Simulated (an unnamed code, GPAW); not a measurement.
## A 6-layer slab of Au(111): work function by functional and basis

Aim: the work function of both faces of a 6-layer slab of Au(111), and its spread over functionals and bases.

Program: GPAW 26.7.0 and the unnamed code. Level of theory: GPAW, PAW setups; slab in vacuum, in the first sound run; inputs show where later runs differ. Results are calculated unless marked as measured.

### 1. Set-up

The cell holds 6 atoms: 6 Au. Cell: a = 2.885 Å, b = 2.885 Å, c = 27.778 Å, α = 90.0°, β = 90.0°, γ = 60.0°. Vacuum lies along c.

Coordinates:

```cif
data_structure
_symmetry_space_group_name_H-M 'P 1'
_symmetry_Int_Tables_number 1
_cell_length_a 2.8850
_cell_length_b 2.8850
_cell_length_c 27.7779
_cell_angle_alpha 90.000
_cell_angle_beta 90.000
_cell_angle_gamma 60.000
_cell_volume 200.23
loop_
_atom_site_label
_atom_site_type_symbol
_atom_site_fract_x
_atom_site_fract_y
_atom_site_fract_z
_atom_site_occupancy
Au1 Au 0.33333 0.33333 0.28800 1
Au2 Au 0.66667 0.66667 0.37280 1
Au3 Au 0.00000 0.00000 0.45760 1
Au4 Au 0.33333 0.33333 0.54240 1
Au5 Au 0.66667 0.66667 0.62720 1
Au6 Au 0.00000 0.00000 0.71200 1
```

### 2. Relaxing the atoms

Forces are removed first; all later runs use this geometry. The lowest 3 atoms are held at bulk positions and keep their forces.

File run.py:

```python
import json
import numpy as np
from ase import Atoms
from ase.constraints import FixAtoms
from ase.optimize import BFGS
from gpaw import GPAW, PW

slab = Atoms(
    ['Au', 'Au', 'Au', 'Au', 'Au', 'Au'],
    positions=[
        [1.44250, 0.83283, 8.00000],
        [2.88500, 1.66565, 10.35559],
        [0.00000, 0.00000, 12.71118],
        [1.44250, 0.83283, 15.06677],
        [2.88500, 1.66565, 17.42236],
        [0.00000, 0.00000, 19.77795]],
    cell=[[2.885, 0.0, 0.0], [1.4425, 2.49848, 0.0], [0.0, 0.0, 27.77795]],
    pbc=[True, True, False])

slab.calc = GPAW(mode=PW(400), xc='PBE', kpts={'size': (13, 13, 1), 'gamma': True},
                 occupations={'name': 'fermi-dirac', 'width': 0.1}, nbands='140%',
                 convergence={'density': 0.0001}, maxiter=200,
                 poissonsolver={'dipolelayer': 'xy'},
                 symmetry={'tolerance': 1e-3, 'extra_ids': [1, 1, 1, 0, 0, 0]}, txt='slab.txt')
result = {}
slab.set_constraint(FixAtoms([0, 1, 2]))
path = []
opt = BFGS(slab, maxstep=0.2)
opt.attach(lambda: path.append((slab.get_potential_energy(), slab.positions.tolist(), slab.get_forces().tolist())))
result['relaxed'] = bool(opt.run(fmax=0.05, steps=30))
result['path'] = path
energy = slab.get_potential_energy()
fermi = slab.calc.get_fermi_level()
v = slab.calc.get_electrostatic_potential().mean((0, 1)) - fermi
n = slab.calc.get_pseudo_density().mean((0, 1))
L = slab.cell[2, 2]
z = np.arange(len(v)) * L / len(v)
low, high = slab.positions[:, 2].min(), slab.positions[:, 2].max()
below, above = np.interp([low - 5.8, high + 5.8], z, v)
slopes = [np.interp(x, z, np.gradient(v, z)) for x in (low - 5.8, high + 5.8)]
eps = np.array([[slab.calc.get_eigenvalues(k, s) for k in range(len(slab.calc.get_ibz_k_points()))]
                for s in range(slab.calc.get_number_of_spins())]) - fermi
top, bottom = eps[eps < 0].max(), eps[eps > 0].min()
dipole = slab.get_dipole_moment()[2]
print(f'energy {energy:.4f} eV, Fermi level {fermi:.4f} eV, dipole {dipole:.5f} e A')
print(f'potential 5.8 A off the faces, from the Fermi level: lower {below:.4f} eV, upper {above:.4f} eV')
print(f'slope of the potential there: lower {slopes[0]:.5f}, upper {slopes[1]:.5f} eV/A')
print(f'nearest levels on the mesh: {top:.4f} and {bottom:.4f} eV')
print('magnetic moment', round(slab.get_magnetic_moment(), 3))
result.update(energy=energy, fermi=fermi, dipole=dipole, below=below, above=above, slopes=slopes, edges=[top, bottom],
              z=z.tolist(), v=v.tolist(), n=n.tolist(), positions=slab.positions.tolist(),
              forces=slab.get_forces(apply_constraint=False).tolist(), moments=slab.get_magnetic_moments().tolist())
json.dump(result, open('result.json', 'w'))
```

Command:

```console
$ OMP_NUM_THREADS=1 OPENBLAS_NUM_THREADS=1 python run.py
```

Log:

```text
Step          Energy          fmax
BFGS:    0      -18.028810        0.579856
BFGS:    1      -18.033518        0.537510
BFGS:    2      -18.064309        0.428782
BFGS:    3      -18.070621        0.495048
BFGS:    4      -18.082342        0.520904
BFGS:    5      -18.090080        0.448256
BFGS:    6      -18.102431        0.295324
BFGS:    7      -18.110485        0.368029
BFGS:    8      -18.118760        0.393260
BFGS:    9      -18.122323        0.352069
BFGS:   10      -18.126919        0.239700
BFGS:   11      -18.131244        0.087019
BFGS:   12      -18.132252        0.018507
energy -18.1027 eV, Fermi level 2.4499 eV, dipole -0.00374 e A
potential 5.8 A off the faces, from the Fermi level: lower 5.1691 eV, upper 5.2828 eV
slope of the potential there: lower -0.00019, upper 0.00014 eV/A
nearest levels on the mesh: -0.0067 and 0.0127 eV
magnetic moment 0.0
```

It took 11 min on 1 thread of AMD EPYC 9R14 (Zen 4), shared host; peak memory 0.25 GiB.

Relaxation path:

| step | energy less that of the first step (eV) | largest force (eV/Å) |
| --- | --- | --- |
| 1 | 0.0000 | 0.5799 |
| 2 | -0.0046 | 0.5375 |
| 3 | -0.0341 | 0.4288 |
| 4 | -0.0400 | 0.4950 |
| 5 | -0.0513 | 0.5209 |
| 6 | -0.0589 | 0.4483 |
| 7 | -0.0713 | 0.2953 |
| 8 | -0.0793 | 0.3680 |
| 9 | -0.0874 | 0.3933 |
| 10 | -0.0910 | 0.3521 |
| 11 | -0.0957 | 0.2397 |
| 12 | -0.1002 | 0.0870 |
| 13 | -0.1012 | 0.0185 |

The atoms that moved most (Å):

| atom | dx | dy | dz | length |
| --- | --- | --- | --- | --- |
| Au6 | 0.000 | 0.000 | 0.414 | 0.414 |
| Au5 | 0.000 | 0.000 | 0.251 | 0.251 |
| Au4 | 0.000 | 0.000 | 0.132 | 0.132 |

Final coordinates:

```xyz
6
Lattice="2.8850 0.0000 0.0000 1.4425 2.4985 0.0000 0.0000 0.0000 27.7779" Properties=species:S:1:pos:R:3
Au    1.4425    0.8328    8.0000
Au    2.8850    1.6657   10.3556
Au    0.0000    0.0000   12.7112
Au    1.4425    0.8328   15.1991
Au    2.8850    1.6657   17.6731
Au    0.0000    0.0000   20.1914
```

This step gave:

```yaml
dipole_along_the_normal: -0.003741 e·Å
levels_nearest_the_fermi_level_on_the_mesh: -0.006688, 0.01272 eV from the Fermi level
upper_work_function: 5.283 eV
lower_work_function: 5.169 eV
```

The electrostatic potential energy of an electron (without an applied field's), less the Fermi level, planar mean oscillates, so the rows of the table below give means over windows of 2.47 Å about each position, cut where the curve ends. Its maxima inside the range that stand out by 2 % of the span (Å: eV): 9.2: 0.425, 11.5: 0.335, 14.0: 1.20, 16.5: 1.22, 18.9: 1.59. Its minima: 8.0: -23.3, 10.4: -23.5, 12.8: -23.4, 15.2: -23.4, 17.7: -23.4, 20.2: -23.1.

Table of electrostatic potential energy of an electron (without an applied field's), less the Fermi level, planar mean by z; means over each step:

z (Å), electrostatic potential energy of an electron (without an applied field's), less the Fermi level, planar mean (eV) and a bar from the least value:
```
     1.24        5.2 ##############################
     3.71        5.2 ##############################
     6.17        3.3 ##########################
     8.64       -9.8 #
    11.11      -10.2 
    13.58       -9.1 ##
    16.05       -9.1 ##
    18.52       -8.7 ###
    20.99       -6.1 ########
    23.46        5.3 ##############################
    25.93        5.3 ##############################
```

The pseudo valence density, planar mean oscillates, so the rows of the table below give means over windows of 2.47 Å about each position, cut where the curve ends. Its maxima inside the range that stand out by 2 % of the span (Å: e/Å³): 8.0: 1.27, 10.3: 1.26, 12.8: 1.27, 15.2: 1.28, 17.7: 1.28, 20.2: 1.27. Its minima: 9.3: 0.250, 11.5: 0.247, 14.0: 0.204, 16.5: 0.207, 18.9: 0.191.

The pseudo valence density, planar mean by z; means over each step:

| z (Å) | pseudo valence density, planar mean (e/Å³) |
| --- | --- |
| 3.71 | 8.0e-5 |
| 6.17 | 0.0861 |
| 8.64 | 0.644 |
| 11.11 | 0.654 |
| 13.58 | 0.612 |
| 16.05 | 0.617 |
| 18.52 | 0.603 |
| 20.99 | 0.490 |
| 23.46 | 0.00134 |
| 25.93 | 1.5e-6 |

The relaxation lowered the energy of the cell by 0.101 eV (energies extrapolated to zero smearing; the optimiser's log prints free energies). The largest force left on a free atom is 0.019 eV/Å.

### 3. Plane waves, PBE

The work function is the vacuum plateau of the electrostatic potential less the Fermi level; a dipole layer lets the two faces have plateaus of their own.

Edit run.py of step 2 so:

```diff
@@ -3,4 +3,2 @@
 from ase import Atoms
-from ase.constraints import FixAtoms
-from ase.optimize import BFGS
 from gpaw import GPAW, PW
@@ -13,5 +11,5 @@
         [0.00000, 0.00000, 12.71118],
-        [1.44250, 0.83283, 15.06677],
-        [2.88500, 1.66565, 17.42236],
-        [0.00000, 0.00000, 19.77795]],
+        [1.44250, 0.83283, 15.19909],
+        [2.88500, 1.66565, 17.67311],
+        [-0.00000, -0.00000, 20.19145]],
     cell=[[2.885, 0.0, 0.0], [1.4425, 2.49848, 0.0], [0.0, 0.0, 27.77795]],
@@ -21,12 +19,6 @@
                  occupations={'name': 'fermi-dirac', 'width': 0.1}, nbands='140%',
-                 convergence={'density': 0.0001}, maxiter=200,
+                 convergence={'density': 1e-05}, maxiter=200,
                  poissonsolver={'dipolelayer': 'xy'},
-                 symmetry={'tolerance': 1e-3, 'extra_ids': [1, 1, 1, 0, 0, 0]}, txt='slab.txt')
+                 symmetry={'tolerance': 1e-3}, txt='slab.txt')
 result = {}
-slab.set_constraint(FixAtoms([0, 1, 2]))
-path = []
-opt = BFGS(slab, maxstep=0.2)
-opt.attach(lambda: path.append((slab.get_potential_energy(), slab.positions.tolist(), slab.get_forces().tolist())))
-result['relaxed'] = bool(opt.run(fmax=0.05, steps=30))
-result['path'] = path
 energy = slab.get_potential_energy()
```

Log:

```text
energy -18.1027 eV, Fermi level 2.4496 eV, dipole -0.00476 e A
potential 5.8 A off the faces, from the Fermi level: lower 5.1695 eV, upper 5.2834 eV
slope of the potential there: lower -0.00021, upper -0.00007 eV/A
nearest levels on the mesh: -0.0067 and 0.0126 eV
magnetic moment 0.0
```

The job ended after 2.2 min (1 thread; peak memory 0.24 GiB).

Numbers from this step:

```yaml
dipole_along_the_normal: -0.004762 e·Å
levels_nearest_the_fermi_level_on_the_mesh: -0.006654, 0.01265 eV from the Fermi level
```

The electrostatic potential energy of an electron (without an applied field's), less the Fermi level, planar mean oscillates, so the rows of the table below give means over windows of 2.47 Å about each position, cut where the curve ends. Its maxima inside the range that stand out by 2 % of the span (Å: eV): 9.2: 0.424, 11.5: 0.334, 14.0: 1.20, 16.5: 1.22, 18.9: 1.59. Its minima: 8.0: -23.3, 10.4: -23.5, 12.8: -23.4, 15.2: -23.4, 17.7: -23.4, 20.2: -23.1.

The electrostatic potential energy of an electron (without an applied field's), less the Fermi level, planar mean by z; means over each step:

| z (Å) | electrostatic potential energy of an electron (without an applied field's), less the Fermi level, planar mean (eV) |
| --- | --- |
| 1.24 | 5.17 |
| 3.71 | 5.17 |
| 6.17 | 3.29 |
| 8.64 | -9.76 |
| 11.11 | -10.2 |
| 13.58 | -9.12 |
| 16.05 | -9.14 |
| 18.52 | -8.69 |
| 20.99 | -6.14 |
| 23.46 | 5.25 |
| 25.93 | 5.28 |

The pseudo valence density, planar mean oscillates, so the rows of the table below give means over windows of 2.47 Å about each position, cut where the curve ends. Its maxima inside the range that stand out by 2 % of the span (Å: e/Å³): 8.0: 1.27, 10.3: 1.26, 12.8: 1.27, 15.2: 1.28, 17.7: 1.28, 20.2: 1.27. Its minima: 9.3: 0.250, 11.5: 0.247, 14.0: 0.204, 16.5: 0.207, 18.9: 0.191.

Table of pseudo valence density, planar mean by z; means over each step:

z (Å), pseudo valence density, planar mean (e/Å³) and a bar:
```
     3.71       0.00 
     6.17       0.09 ####
     8.64       0.64 ##############################
    11.11       0.65 ##############################
    13.58       0.61 ############################
    16.05       0.62 ############################
    18.52       0.60 ############################
    20.99       0.49 ######################
    23.46       0.00 
    25.93       0.00
```

Force by atom:

| atom | x (eV/Å) | y (eV/Å) | z (eV/Å) | size |
| --- | --- | --- | --- | --- |
| Au1 | 0.000 | 0.000 | -0.587 | 0.587 |
| Au2 | 0.000 | 0.000 | 0.093 | 0.093 |
| Au3 | 0.000 | 0.000 | 0.495 | 0.495 |
| Au4 | 0.000 | 0.000 | 0.000 | 0.000 |
| Au5 | 0.000 | 0.000 | -0.013 | 0.013 |
| Au6 | 0.000 | 0.000 | 0.016 | 0.016 |

The potential is flat to 2.1e-4 eV/Å where it is read, so the vacuum is wide enough.

### 4. Self-consistent run: xc = "revPBE"

The same geometry under revPBE, to see how far the functional moves the levels against the vacuum.

Edit run.py of step 3 so:

```diff
@@ -17,3 +17,3 @@
 
-slab.calc = GPAW(mode=PW(400), xc='PBE', kpts={'size': (13, 13, 1), 'gamma': True},
+slab.calc = GPAW(mode=PW(400), xc='revPBE', kpts={'size': (13, 13, 1), 'gamma': True},
                  occupations={'name': 'fermi-dirac', 'width': 0.1}, nbands='140%',
```

Log:

```text
energy -15.3228 eV, Fermi level 2.5662 eV, dipole -0.00477 e A
potential 5.8 A off the faces, from the Fermi level: lower 5.0111 eV, upper 5.1251 eV
slope of the potential there: lower -0.00007, upper 0.00005 eV/A
nearest levels on the mesh: -0.0092 and 0.0144 eV
magnetic moment 0.0
```

Wall time 2.4 min (1 thread); peak memory 0.24 GiB.

This step gave:

- dipole along the normal: -0.004770 e·Å
- levels nearest the Fermi level on the mesh: -0.009182, 0.01439 eV from the Fermi level
- upper work function: 5.125 eV
- lower work function: 5.011 eV

The electrostatic potential energy of an electron (without an applied field's), less the Fermi level, planar mean oscillates, so the rows of the table below give means over windows of 2.47 Å about each position, cut where the curve ends. Its maxima inside the range that stand out by 2 % of the span (Å: eV): 9.2: 0.325, 11.5: 0.238, 14.0: 1.10, 16.5: 1.12, 18.9: 1.48. Its minima: 8.0: -23.3, 10.4: -23.6, 12.8: -23.5, 15.2: -23.5, 17.7: -23.4, 20.2: -23.2.

The electrostatic potential energy of an electron (without an applied field's), less the Fermi level, planar mean by z; means over each step:

| z (Å) | electrostatic potential energy of an electron (without an applied field's), less the Fermi level, planar mean (eV) |
| --- | --- |
| 1.24 | 5.02 |
| 3.71 | 5.01 |
| 6.17 | 3.15 |
| 8.64 | -9.84 |
| 11.11 | -10.2 |
| 13.58 | -9.20 |
| 16.05 | -9.22 |
| 18.52 | -8.78 |
| 20.99 | -6.24 |
| 23.46 | 5.09 |
| 25.93 | 5.13 |

The pseudo valence density, planar mean oscillates, so the rows of the table below give means over windows of 2.47 Å about each position, cut where the curve ends. Its maxima inside the range that stand out by 2 % of the span (Å: e/Å³): 8.0: 1.27, 10.3: 1.26, 12.8: 1.27, 15.2: 1.28, 17.7: 1.28, 20.2: 1.27. Its minima: 9.3: 0.249, 11.5: 0.246, 14.0: 0.203, 16.5: 0.207, 18.9: 0.191.

The pseudo valence density, planar mean by z; means over each step:

| z (Å) | pseudo valence density, planar mean (e/Å³) |
| --- | --- |
| 3.71 | 8.2e-5 |
| 6.17 | 0.0860 |
| 8.64 | 0.644 |
| 11.11 | 0.654 |
| 13.58 | 0.612 |
| 16.05 | 0.617 |
| 18.52 | 0.603 |
| 20.99 | 0.490 |
| 23.46 | 0.00131 |
| 25.93 | 1.7e-6 |

Force by atom:

| atom | x (eV/Å) | y (eV/Å) | z (eV/Å) | size |
| --- | --- | --- | --- | --- |
| Au1 | 0.000 | 0.000 | -0.714 | 0.714 |
| Au2 | 0.000 | 0.000 | 0.095 | 0.095 |
| Au3 | 0.000 | 0.000 | 0.506 | 0.506 |
| Au4 | 0.000 | 0.000 | -0.003 | 0.003 |
| Au5 | 0.000 | 0.000 | -0.013 | 0.013 |
| Au6 | 0.000 | 0.000 | 0.129 | 0.129 |

The upper face's work function is 5.125 eV, against 5.283 eV in the first plane-wave PBE run at this geometry.

### 5. OptPBE vdW: xc = "optPBE-vdW"

The same geometry under optPBE-vdW, to see how far the functional moves the levels against the vacuum (the van der Waals functionals take revPBE setups).

Edit run.py of step 4 so:

```diff
@@ -17,3 +17,3 @@
 
-slab.calc = GPAW(mode=PW(400), xc='revPBE', kpts={'size': (13, 13, 1), 'gamma': True},
+slab.calc = GPAW(mode=PW(400), xc='optPBE-vdW', kpts={'size': (13, 13, 1), 'gamma': True},
                  occupations={'name': 'fermi-dirac', 'width': 0.1}, nbands='140%',
```

Log:

```text
energy -115.3587 eV, Fermi level 2.3913 eV, dipole -0.00463 e A
potential 5.8 A off the faces, from the Fermi level: lower 5.3259 eV, upper 5.4363 eV
slope of the potential there: lower -0.00006, upper 0.00003 eV/A
nearest levels on the mesh: -0.0079 and 0.0346 eV
magnetic moment 0.0
```

It took 4.3 min on 1 thread; peak memory 0.39 GiB.

Numbers from this step:

| Item | Value |
| --- | --- |
| dipole along the normal | -0.004628 e·Å |
| levels nearest the Fermi level on the mesh | -0.007863, 0.03461 eV from the Fermi level |
| upper work function | 5.436 eV |
| lower work function | 5.326 eV |

The electrostatic potential energy of an electron (without an applied field's), less the Fermi level, planar mean oscillates, so the rows of the table below give means over windows of 2.47 Å about each position, cut where the curve ends. Its maxima inside the range that stand out by 2 % of the span (Å: eV): 9.2: 0.302, 11.5: 0.209, 14.0: 1.07, 16.5: 1.09, 18.9: 1.47. Its minima: 8.0: -23.2, 10.4: -23.4, 12.8: -23.4, 15.2: -23.4, 17.7: -23.3, 20.2: -23.0.

Electrostatic potential energy of an electron (without an applied field's), less the Fermi level, planar mean against z; means over each step:

| z (Å) | electrostatic potential energy of an electron (without an applied field's), less the Fermi level, planar mean (eV) |
| --- | --- |
| 1.24 | 5.33 |
| 3.71 | 5.32 |
| 6.17 | 3.37 |
| 8.64 | -9.77 |
| 11.11 | -10.2 |
| 13.58 | -9.15 |
| 16.05 | -9.17 |
| 18.52 | -8.72 |
| 20.99 | -6.08 |
| 23.46 | 5.40 |
| 25.93 | 5.44 |

The upper face's work function is 5.436 eV, against 5.283 eV in the first plane-wave PBE run at this geometry.

### 6. Self-consistent run: xc = "LDA"

The same geometry under LDA, to see how far the functional moves the levels against the vacuum.

Edit run.py of step 5 so:

```diff
@@ -17,3 +17,3 @@
 
-slab.calc = GPAW(mode=PW(400), xc='optPBE-vdW', kpts={'size': (13, 13, 1), 'gamma': True},
+slab.calc = GPAW(mode=PW(400), xc='LDA', kpts={'size': (13, 13, 1), 'gamma': True},
                  occupations={'name': 'fermi-dirac', 'width': 0.1}, nbands='140%',
```

Log:

```text
energy -24.8728 eV, Fermi level 2.0404 eV, dipole -0.00482 e A
potential 5.8 A off the faces, from the Fermi level: lower 5.5897 eV, upper 5.7049 eV
slope of the potential there: lower -0.00002, upper 0.00001 eV/A
nearest levels on the mesh: -0.0049 and 0.0082 eV
magnetic moment 0.0
```

Run time: 96 s. Hardware: 1 thread; peak memory 0.24 GiB.

Numbers from this step:

```
dipole along the normal                    : -0.004822 e·Å
levels nearest the Fermi level on the mesh : -0.004913, 0.008211 eV from the Fermi level
upper work function                        : 5.705 eV
lower work function                        : 5.590 eV
```

The upper face's work function is 5.705 eV, against 5.283 eV in the first plane-wave PBE run at this geometry.

### 7. Real-space grid: mode = "fd"

A real-space grid is a second complete basis, so it checks the plane-wave result.

Edit run.py of step 6 so:

```diff
@@ -3,3 +3,3 @@
 from ase import Atoms
-from gpaw import GPAW, PW
+from gpaw import GPAW
 
@@ -17,3 +17,3 @@
 
-slab.calc = GPAW(mode=PW(400), xc='LDA', kpts={'size': (13, 13, 1), 'gamma': True},
+slab.calc = GPAW(mode='fd', h=0.18, xc='PBE', kpts={'size': (13, 13, 1), 'gamma': True},
                  occupations={'name': 'fermi-dirac', 'width': 0.1}, nbands='140%',
```

Log:

```text
energy -18.7836 eV, Fermi level -5.2246 eV, dipole -0.00428 e A
potential 5.8 A off the faces, from the Fermi level: lower 5.1679 eV, upper 5.2813 eV
slope of the potential there: lower -0.00002, upper 0.00001 eV/A
nearest levels on the mesh: -0.0083 and 0.0130 eV
magnetic moment 0.0
```

Run time: 8.7 min. Hardware: 1 thread; peak memory 0.73 GiB.

This step gave:

| Property | Result |
| --- | --- |
| dipole along the normal | -0.004279 e·Å |
| levels nearest the Fermi level on the mesh | -0.008322, 0.01305 eV from the Fermi level |
| upper work function | 5.281 eV |
| lower work function | 5.168 eV |

The electrostatic potential energy of an electron (without an applied field's), less the Fermi level, planar mean oscillates, so the rows of the table below give means over windows of 2.45 Å about each position, cut where the curve ends. Its maxima inside the range that stand out by 2 % of the span (Å: eV): 9.2: 0.430, 11.6: 0.302, 14.0: 1.21, 16.5: 1.21, 19.0: 1.59. Its minima: 8.0: -23.3, 10.3: -23.5, 12.6: -23.3, 15.2: -23.4, 17.7: -23.3, 20.2: -23.1.

Table of electrostatic potential energy of an electron (without an applied field's), less the Fermi level, planar mean by z; means over each step:

| z (Å) | electrostatic potential energy of an electron (without an applied field's), less the Fermi level, planar mean (eV) |
| --- | --- |
| 1.23 | 5.17 |
| 3.68 | 5.17 |
| 6.12 | 3.56 |
| 8.58 | -9.62 |
| 11.03 | -10.00 |
| 13.47 | -9.10 |
| 15.93 | -9.13 |
| 18.38 | -8.84 |
| 20.83 | -7.19 |
| 23.28 | 5.23 |
| 25.73 | 5.28 |

The upper face's work function is 5.281 eV, against 5.283 eV in the first plane-wave PBE run at this geometry.

[end of part 1 of 2]

[Logs are printed without paths, hosts, clocks, repeated set-up lines and the standing remarks that a program may print on its own settings, such as how far it seeks lower states.]

[Hosts, paths, dates, database ids (printed as entryN), source tags and the programs' standing remarks are cut or masked in the printed files.]
